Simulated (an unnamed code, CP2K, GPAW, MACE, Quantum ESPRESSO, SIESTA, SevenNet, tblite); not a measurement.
## Running random rock-salt alloy of CaS and PbS (64 atoms) with GPAW

Aim: run random rock-salt alloy of CaS and PbS (64 atoms) in GPAW and see how near its forces come to a plane-wave reference.

Method: the method is named at each step, in GPAW 26.7.0.

## 1. Starting point

The cell holds 64 atoms: 12 Pb, 32 S and 20 Ca. Its edges and angles: a = 11.565 Å, b = 11.565 Å, c = 11.565 Å, α = 90.0°, β = 90.0°, γ = 90.0°. It derives from CaS (rock-salt), repeated 2×2×2. Rock-salt CaS, 2 x 2 x 2 conventional cells, 12 of 32 Ca sites given to Pb at random (x = 0.375), lattice by Vegard's rule (a = 5.782 Å); not relaxed, displaced by a Gaussian of 0.02 Å. Then every atom was moved at random, 0.05 Å r.m.s. a Cartesian component.

The yardstick, on the same geometry:

```
method                                           : Kohn-Sham DFT, PBE, SSSP efficiency 1.3.0 pseudopotentials, plane waves (Quantum ESPRESSO 7.5); sssp-pbe-1.3.0-efficiency, cutoffs 45/360 Ry, Γ point
r.m.s. force component                           : 0.4224 eV/Å
longest force                                    : 1.37 eV/Å
pressure                                         : 2.787 GPa
gap (highest filled to lowest empty level) : 1.836 eV
time                                             : 5.8 min on 4 MPI ranks of Arm Neoverse V2, shared host
CPU time                                         : 23 min
```

## 2. PBE, LCAO dzp, h 0.2 Å

Method: Kohn-Sham DFT, PBE, PAW, atomic orbitals (dzp).

File run.py:

```python
import numpy as np
from ase.io import read
from gpaw import GPAW, FermiDirac

atoms = read("structure.xyz")
atoms.calc = GPAW(
    mode="lcao",
    basis="dzp",
    h=0.2,
    xc="PBE",
    kpts={"size": (1, 1, 1), "gamma": True},
    occupations=FermiDirac(0.05),
    maxiter=200,
    symmetry={"point_group": False},
    txt="gpaw.txt",
)
energy = atoms.get_potential_energy(force_consistent=True)
forces = atoms.get_forces()
print(f"energy {energy:.6f} eV")
print("forces (eV/A)")
for i, (a, f) in enumerate(zip(atoms, forces)):
    print(f"{i:4d} {a.symbol:2s} {f[0]:10.5f} {f[1]:10.5f} {f[2]:10.5f}")
print(f"Fermi level {atoms.calc.get_fermi_level():.4f} eV")
for k in range(len(atoms.calc.get_ibz_k_points())):
    for s in range(atoms.calc.get_number_of_spins()):
        e = atoms.calc.get_eigenvalues(kpt=k, spin=s)
        n = np.searchsorted(e, atoms.calc.get_fermi_level())
        print(f"k {k} spin {s} levels about the Fermi level:", np.round(e[max(n - 6, 0):n], 4).tolist(), "|", np.round(e[n:n + 6], 4).tolist())
```

File structure.xyz:

```xyz
64
Lattice="11.56460 0.00000 0.00000 0.00000 11.56460 0.00000 0.00000 0.00000 11.56460" Properties=species:S:1:pos:R:3 pbc="T T T"
Pb 11.51811 11.55419 11.49128
S 2.96539 11.55072 11.50805
Pb 11.53187 2.91555 2.95545
S 2.88999 2.89173 2.90850
Ca 2.81876 11.54806 2.89543
S 0.01596 0.01943 2.85542
Ca 2.91150 2.80858 0.01712
S 0.04822 2.79690 0.02556
Pb 0.11611 11.49822 5.83006
S 2.81274 0.00197 5.78947
Ca 11.50828 2.87369 8.64026
S 2.81482 2.95290 8.55734
Ca 2.91983 11.55315 8.62580
S 0.01688 11.52436 8.70097
Pb 2.87057 2.94932 5.84105
S 0.02729 2.93602 5.77906
Ca 0.08037 5.80635 0.02683
S 2.85125 5.78357 11.49359
Pb 11.53916 8.58371 2.89820
S 2.95348 8.73359 2.95695
Ca 2.89022 5.76935 2.82859
S 0.05759 5.80578 2.92029
Pb 2.97661 8.69831 11.53870
S 0.06418 8.70225 11.52274
Pb 11.51002 5.71846 5.75697
S 2.91208 5.72887 5.86441
Ca 0.02047 8.63957 8.78181
S 2.86143 8.66374 8.72121
Ca 2.93174 5.70308 8.60395
S 11.48642 5.69857 8.60707
Ca 2.83980 8.61412 5.81110
S 11.54159 8.65738 5.74125
Ca 5.77351 0.14745 11.55940
S 8.71867 11.55905 11.55061
Pb 5.68724 2.95822 2.94296
S 8.68513 2.89335 2.82292
Ca 8.63332 11.51117 2.99338
S 5.72806 11.49116 2.87380
Ca 8.65437 2.87103 0.03493
S 5.82671 2.91301 11.56125
Ca 5.78311 0.01110 5.78612
S 8.63425 0.00555 5.75755
Ca 5.80809 2.84223 8.66801
S 8.65969 2.89497 8.69924
Pb 8.66223 11.53488 8.66339
S 5.71268 0.06314 8.68455
Ca 8.74423 2.97650 5.76148
S 5.67914 2.89265 5.76345
Ca 5.80427 5.72714 0.03550
S 8.60418 5.77825 11.54425
Ca 5.78022 8.65957 2.91613
S 8.66212 8.63228 2.82419
Pb 8.72873 5.75628 2.95348
S 5.79479 5.83642 2.84813
Ca 8.62430 8.74411 0.00671
S 5.68828 8.61285 0.03654
[... 4 atom lines left out ...]
Pb 8.60788 5.72320 8.64419
S 5.73766 5.74876 8.66362
Pb 8.72295 8.78331 5.92223
S 5.80763 8.62152 5.89101
```

On the command line:

```
$ OMP_NUM_THREADS=1 python run.py > output.txt
```

Numbers of over 12 decimals in the logs are rounded to 6 here.

The program printed:

```text
energy -297.061471 eV
forces (eV/A)
   0 Pb    0.50241   -0.00723    0.58855
   1 S     0.26336    0.72590    0.11653
   2 Pb    0.05182   -0.54222   -0.37323
   3 S    -0.02994    0.03184   -0.78240
   4 Ca    0.07956    0.07747   -0.12729
   5 S    -0.20431    0.06161    0.36425
   6 Ca   -0.16584    0.33408   -0.10188
   7 S    -0.14411    1.02945   -0.51614
   8 Pb   -0.63572    0.05256   -0.46264
   9 S     1.01370   -0.65527   -0.01244
  10 Ca    0.15963   -0.01624    0.25270
  11 S     0.21468   -0.60558    1.25806
  12 Ca   -0.26447    0.01801    0.24962
  13 S     0.36048   -0.04518   -0.46154
  14 Pb    0.03906   -0.21878   -0.53078
  15 S    -1.00061   -0.39899    0.46447
  16 Ca   -0.48171   -0.20458   -0.24389
  17 S     0.20751   -0.70064    0.27045
  18 Pb    0.18125    0.73092   -0.13683
  19 S     0.15735   -0.42461    0.50320
  20 Ca    0.11632    0.15551    0.18817
  21 S     0.46215   -0.25871   -0.79613
  22 Pb   -0.40108   -0.14650    0.23628
  23 S    -0.93963   -0.83939   -0.15089
[...]
56 Ca   -0.29765   -0.42304   -0.10951
  57 S    -1.08408   -0.47201   -0.01054
  58 Ca   -0.68609   -0.13399    0.45875
  59 S     0.48784    0.47943    0.97770
  60 Pb    0.15903   -0.04922    0.50124
  61 S    -0.35491    0.03821   -0.04800
  62 Pb   -0.21125   -0.50498   -0.89595
  63 S    -0.61724    0.40712   -0.35146
Fermi level 6.4754 eV
k 0 spin 0 levels about the Fermi level: [4.9684, 5.0281, 5.0947, 5.462, 5.5256, 5.5528] | [7.3993, 7.4392, 7.4802, 7.5308, 7.5555, 7.5933]
```

gpaw.txt:

```text
Input parameters:
  mode=LCAO(),
  basis={'default': 'dzp'},
  h=0.2,
  kpts=MonkhorstPack(size=(1, 1, 1), gamma=True),
  maxiter=200,
  occupations=Occupations(name='fermi-dirac', width=0.05, fixmagmom=False),
  symmetry=Symmetry(point_group=False),
  xc=XC(name='PBE')
Unit cell  # Å
| periodic |         x |         y |         z |   lengths |    angles |
|----------|-----------|-----------|-----------|-----------|-----------|
|      yes | 11.564600 |  0.000000 |  0.000000 | 11.564600 | 90.000000 |
|      yes |  0.000000 | 11.564600 |  0.000000 | 11.564600 | 90.000000 |
|      yes |  0.000000 |  0.000000 | 11.564600 | 11.564600 | 90.000000 |
Number of symmetries: 1
Symmetry operations  # r_c * U_cc + t_c -> r_c
|   | kind |            matrix            |
|---|------|------------------------------|
| 0 |  E   |  1, 0, 0,  0, 1, 0,  0, 0, 1 |
BZ-sampling:
  Number of BZ points: 1
  Number of IBZ points: 1
  Monkhorst-Pack size: [1, 1, 1]
  Monkhorst-Pack shift: [0, 0, 0]
[... lines left out ...]
eigensolver:
density mixing:
  MSR1-Mixer
occupation numbers:
  Fermi-Dirac:
    width: 0.0500  # eV
FastPoissonSolver using
    Stencil: 6*3+1=19 point O(h^6) finite-difference Laplacian
xc functional:
  name: PBE with 2 nearest neighbor stencil
interpolation: tri-quintic # 5. degree polynomial
convergence criteria:
- Maximum [total energy] change in last 3 cyles: 0.0005 eV / valence electron
- Maximum integral of absolute [dens]ity change: 0.0001 electrons / valence electron
- Maximum integral of absolute [eigenst]ate change: 4e-08 eV^2 / valence electron
maximum number of iterations: 200
SCF iterations
|iter     |      energy | eigst |  dens |
|---------|-------------|-------|-------|
|iter:   1| -303.663378 |      c|       |
|iter:   2| -301.787471 |      c| -1.28 |
|iter:   3| -297.125092 |      c| -1.32 |
|iter:   4| -297.261643 |      c| -1.79 |
|iter:   5| -297.063230c|      c| -2.08 |
|iter:   6| -297.065363c|      c| -2.31 |
|iter:   7| -297.061754c|      c| -2.95 |
|iter:   8| -297.061540c|      c| -3.51 |
|iter:   9| -297.061475c|      c| -3.86 |
|iter:  10| -297.061471c|      c| -4.22c|
Converged in 10 steps
Energy contributions relative to reference atoms: (reference = -7524954.781735)
Energy contributions:
  Kinetic:         574.181948
  Coulomb:        -520.793856
  Zero:              0.529191
  External:          0.000000
  Xc:             -350.978754
  Entropy:          -0.000000
  Spinorbit:         0.000000
  ----------------------------
  Free energy:    -297.061471
  Extrapolated:   -297.061471
dipole moment: (-32.614207, 181.534232, 87.706480)  # |e|*Ang
Fermi level: 6.475
Eigenvalues  # (at kpt = [0.000, 0.000, 0.000])
| band index |      eig [eV] | occ [0-2] |
|------------|---------------|-----------|
|          0 |       -35.021 |     2.000 |
|        ... |               |           |
|        272 |         4.788 |     2.000 |
|        273 |         4.868 |     2.000 |
[...]
|        287 |         7.822 |     0.000 |
|        ... |               |           |
|        335 |         9.879 |     0.000 |
Gap: 1.847 eV
Transition (v -> c):
  (s=0, k=0, n=279, [0.00, 0.00, 0.00]) -> (s=0, k=0, n=280, [0.00, 0.00, 0.00])
No difference between direct/indirect transitions
```

Banners, paths, timers and routine set-up lines are dropped from the logs unmarked, and long logs keep their key lines alone; longer cuts are marked.

Against the reference:

* r.m.s. force component: 0.4462 eV/Å
* r.m.s. difference of force components: 35.71 meV/Å
* longest difference of force vectors: 109.7 meV/Å
* force difference over r.m.s. force: 8.453 %
* slope of forces against the reference's: 1.054
* correlation of force components: 0.9981
* gap (highest filled to lowest empty level): 1.847 eV
* gap difference: 0.0104 eV

Length of the force difference by element (eV/Å):

```
element  atoms   mean   most
     Ca     20  0.038  0.068
     Pb     12  0.068   0.11
      S     32  0.064   0.11
```

Levels nearest the highest filled one (eV from it): -0.58, -0.52, -0.46, -0.09, -0.03, 0.00, 1.85, 1.89, 1.93, 1.98, 2.00, 2.04.

The surroundings of Ca37, picked at random, nearest first, numbered as they follow in the input and with coordinates relative to it.

```
atom      x      y      z  distance (Å)  bonds     Fx     Fy  Fz (eV/Å)
Ca37   0.00   0.00   0.00          0.00      6   0.28   0.17      -0.55
 S42   0.00   0.06   2.76          2.76      6  -0.36   0.90      -0.15
 S52   0.03  -2.88  -0.17          2.88      6  -0.50   0.62      -0.10
 S38  -2.91  -0.02  -0.12          2.91      6   0.19  -0.08       0.15
  S6   2.95   0.07  -0.14          2.95      6  -0.20   0.06       0.36
 S36   0.05   2.95  -0.17          2.95      6  -0.10  -0.64       0.48
 S34   0.09   0.05  -3.01          3.01      6  -0.88   0.06       0.51
Ca41  -2.85   0.06   2.79          3.99      6  -0.15  -0.04      -0.17
Pb63   0.09  -2.73   2.93          4.00      6  -0.21  -0.50      -0.90
```

Atoms are counted from 1 here, from 0 in the log.

Forces lie 8.5 % from the reference's.

## 3. PBE, plane waves 450 eV

Method: Kohn-Sham DFT, PBE, PAW, plane waves.

Edit run.py of step 2 so:

```diff
@@ -2,3 +2,4 @@
 from ase.io import read
-from gpaw import GPAW, FermiDirac
+from gpaw import GPAW, FermiDirac, PW
+from ase.parallel import parprint as print
 
@@ -6,5 +7,3 @@
 atoms.calc = GPAW(
-    mode="lcao",
-    basis="dzp",
-    h=0.2,
+    mode=PW(450),
     xc="PBE",
@@ -14,2 +13,3 @@
     symmetry={"point_group": False},
+    nbands=332,
     txt="gpaw.txt",
@@ -22,2 +22,6 @@
     print(f"{i:4d} {a.symbol:2s} {f[0]:10.5f} {f[1]:10.5f} {f[2]:10.5f}")
+stress = -atoms.get_stress(voigt=False) * 160.21766
+print("stress (GPa, compression positive)")
+for row in stress:
+    print(" ".join(f"{x:10.4f}" for x in row))
 print(f"Fermi level {atoms.calc.get_fermi_level():.4f} eV")
```

structure.xyz is that of step 2.

On the command line:

```
$ OMP_NUM_THREADS=1 mpirun -np 2 gpaw python run.py > output.txt
```

The program printed:

```text
energy -311.111666 eV
forces (eV/A)
   0 Pb    0.43095    0.00033    0.52374
   1 S     0.22314    0.71759    0.08342
   2 Pb    0.02490   -0.52302   -0.33406
   3 S     0.01360    0.04098   -0.73238
   4 Ca    0.06472    0.06485   -0.12181
   5 S    -0.22794    0.07820    0.41807
[...]
61 S    -0.27451    0.01629   -0.01844
  62 Pb   -0.18599   -0.44470   -0.77157
  63 S    -0.55099    0.38411   -0.36771
stress (GPa, compression positive)
    1.8801    -0.0361    -0.0258
   -0.0361     3.0144     0.0032
   -0.0258     0.0032     2.4477
Fermi level 6.4306 eV
k 0 spin 0 levels about the Fermi level: [4.9552, 5.0126, 5.0789, 5.45, 5.5113, 5.5382] | [7.3236, 7.3606, 7.4086, 7.4691, 7.4829, 7.5313]
```

gpaw.txt:

```text
Input parameters:
  mode=PW(ecut=450.000000),
  kpts=MonkhorstPack(size=(1, 1, 1), gamma=True),
  maxiter=200,
  nbands=332,
  occupations=Occupations(name='fermi-dirac', width=0.05, fixmagmom=False),
[... lines left out ...]
  Converge bands: occupied
[... lines left out ...]
  Fermi-Dirac:
[... lines left out ...]
convergence criteria:
- Maximum [total energy] change in last 3 cyles: 0.0005 eV / valence electron
[... lines left out ...]
Converged in 15 steps
[... lines left out ...]
  Free energy:    -311.111666
[... lines left out ...]
Fermi level: 6.431
[... lines left out ...]
|        ... |               |           |
[...]
Gap: 1.785 eV
Transition (v -> c):
  (s=0, k=0, n=279, [0.00, 0.00, 0.00]) -> (s=0, k=0, n=280, [0.00, 0.00, 0.00])
No difference between direct/indirect transitions
Stress tensor  # eV/Ang^3
|         x |         y |         z |
|-----------|-----------|-----------|
[...]
|  0.000225 | -0.018814 | -0.000020 |
|  0.000161 | -0.000020 | -0.015278 |
```

Hardware: 2 MPI ranks.

Against the reference:

```
r.m.s. force component                           : 0.4098 eV/Å
r.m.s. difference of force components            : 18.14 meV/Å
longest difference of force vectors              : 56.97 meV/Å
force difference over r.m.s. force               : 4.294 %
slope of forces against the reference's          : 0.9696
correlation of force components                  : 0.9995
gap (highest filled to lowest empty level) : 1.785 eV
gap difference                                   : -0.0507 eV
pressure                                         : 2.447 GPa
pressure difference                              : -0.3396 GPa
```

Against the first run (8.5 %), the force difference from the reference is 4.3 % (15 SCF steps against 10).

The run ends at a pressure of 2.45 GPa, with forces up to 1.3 eV/Å.

## 4. PBE, LCAO sz(dzp), h 0.2 Å

Method: Kohn-Sham DFT, PBE, PAW, atomic orbitals (sz(dzp)).

Edit run.py of step 3 so:

```diff
@@ -2,4 +2,3 @@
 from ase.io import read
-from gpaw import GPAW, FermiDirac, PW
-from ase.parallel import parprint as print
+from gpaw import GPAW, FermiDirac
 
@@ -7,3 +6,5 @@
 atoms.calc = GPAW(
-    mode=PW(450),
+    mode="lcao",
+    basis="sz(dzp)",
+    h=0.2,
     xc="PBE",
@@ -13,3 +14,2 @@
     symmetry={"point_group": False},
-    nbands=332,
     txt="gpaw.txt",
@@ -22,6 +22,2 @@
     print(f"{i:4d} {a.symbol:2s} {f[0]:10.5f} {f[1]:10.5f} {f[2]:10.5f}")
-stress = -atoms.get_stress(voigt=False) * 160.21766
-print("stress (GPa, compression positive)")
-for row in stress:
-    print(" ".join(f"{x:10.4f}" for x in row))
 print(f"Fermi level {atoms.calc.get_fermi_level():.4f} eV")
```

structure.xyz is that of step 3.

On the command line:

```
$ OMP_NUM_THREADS=1 python run.py > output.txt
```

The program printed:

```text
energy -282.270714 eV
forces (eV/A)
   0 Pb    0.64142   -0.05014    0.74503
   1 S     0.35286    0.92812    0.12776
   2 Pb    0.11895   -0.64211   -0.49047
   3 S    -0.09995    0.03323   -0.98589
   4 Ca    0.04990    0.09537   -0.13609
   5 S    -0.19003    0.04930    0.40836
   6 Ca   -0.20382    0.36832   -0.11943
   7 S    -0.15418    1.27463   -0.64289
   8 Pb   -0.87133    0.14830   -0.51854
   9 S     1.33381   -0.79338   -0.02033
  10 Ca    0.16921   -0.03680    0.27049
  11 S     0.22348   -0.64461    1.58492
[...]
59 S     0.50469    0.52397    1.29474
  60 Pb    0.15850    0.00392    0.61835
  61 S    -0.51549    0.03959   -0.07030
  62 Pb   -0.26059   -0.67790   -1.14855
  63 S    -0.75656    0.41950   -0.37315
Fermi level 6.8350 eV
k 0 spin 0 levels about the Fermi level: [5.1871, 5.2523, 5.3142, 5.6792, 5.757, 5.7917] | [7.881, 7.9148, 7.9737, 8.0494, 8.2161, 8.2551]
```

gpaw.txt:

```text
Input parameters:
  mode=LCAO(),
  basis={'default': 'sz(dzp)'},
  h=0.2,
  kpts=MonkhorstPack(size=(1, 1, 1), gamma=True),
  maxiter=200,
  occupations=Occupations(name='fermi-dirac', width=0.05, fixmagmom=False),
  symmetry=Symmetry(point_group=False),
  xc=XC(name='PBE')
[... lines left out ...]
  Fermi-Dirac:
[... lines left out ...]
convergence criteria:
- Maximum [total energy] change in last 3 cyles: 0.0005 eV / valence electron
[... lines left out ...]
Converged in 9 steps
[... lines left out ...]
  Free energy:    -282.270714
[... lines left out ...]
Fermi level: 6.835
[... lines left out ...]
|          0 |       -35.068 |     2.000 |
|        ... |               |           |
|        272 |         4.991 |     2.000 |
|        273 |         5.065 |     2.000 |
[...]
|        287 |         8.403 |     0.000 |
|        ... |               |           |
|        335 |        10.267 |     0.000 |
Gap: 2.089 eV
Transition (v -> c):
  (s=0, k=0, n=279, [0.00, 0.00, 0.00]) -> (s=0, k=0, n=280, [0.00, 0.00, 0.00])
No difference between direct/indirect transitions
```

Compared with the plane-wave run:

```
r.m.s. force component                           : 0.5538 eV/Å
r.m.s. difference of force components            : 141.3 meV/Å
longest difference of force vectors              : 438.8 meV/Å
force difference over r.m.s. force               : 33.45 %
slope of forces against the reference's          : 1.303
correlation of force components                  : 0.9942
gap (highest filled to lowest empty level) : 2.089 eV
gap difference                                   : 0.2532 eV
```

This is a coarse setting, run to see what it loses.

Against the first run (8.5 %), the force difference from the reference is 33 %, with 496 basis functions against 1272: the smaller basis costs accuracy.

(Part 1 of 2 ends here.)

[Also dropped from logs without a mark: logging warnings of Python, and SIESTA's first energy breakdown and zero terms.]

[Logs are printed without paths, hosts, clocks, repeated set-up lines and the standing remarks that a program may print on its own settings, such as how far it seeks lower states.]

[Hosts, paths, dates, database ids (printed as entryN), source tags and the programs' standing remarks are cut or masked in the printed files.]
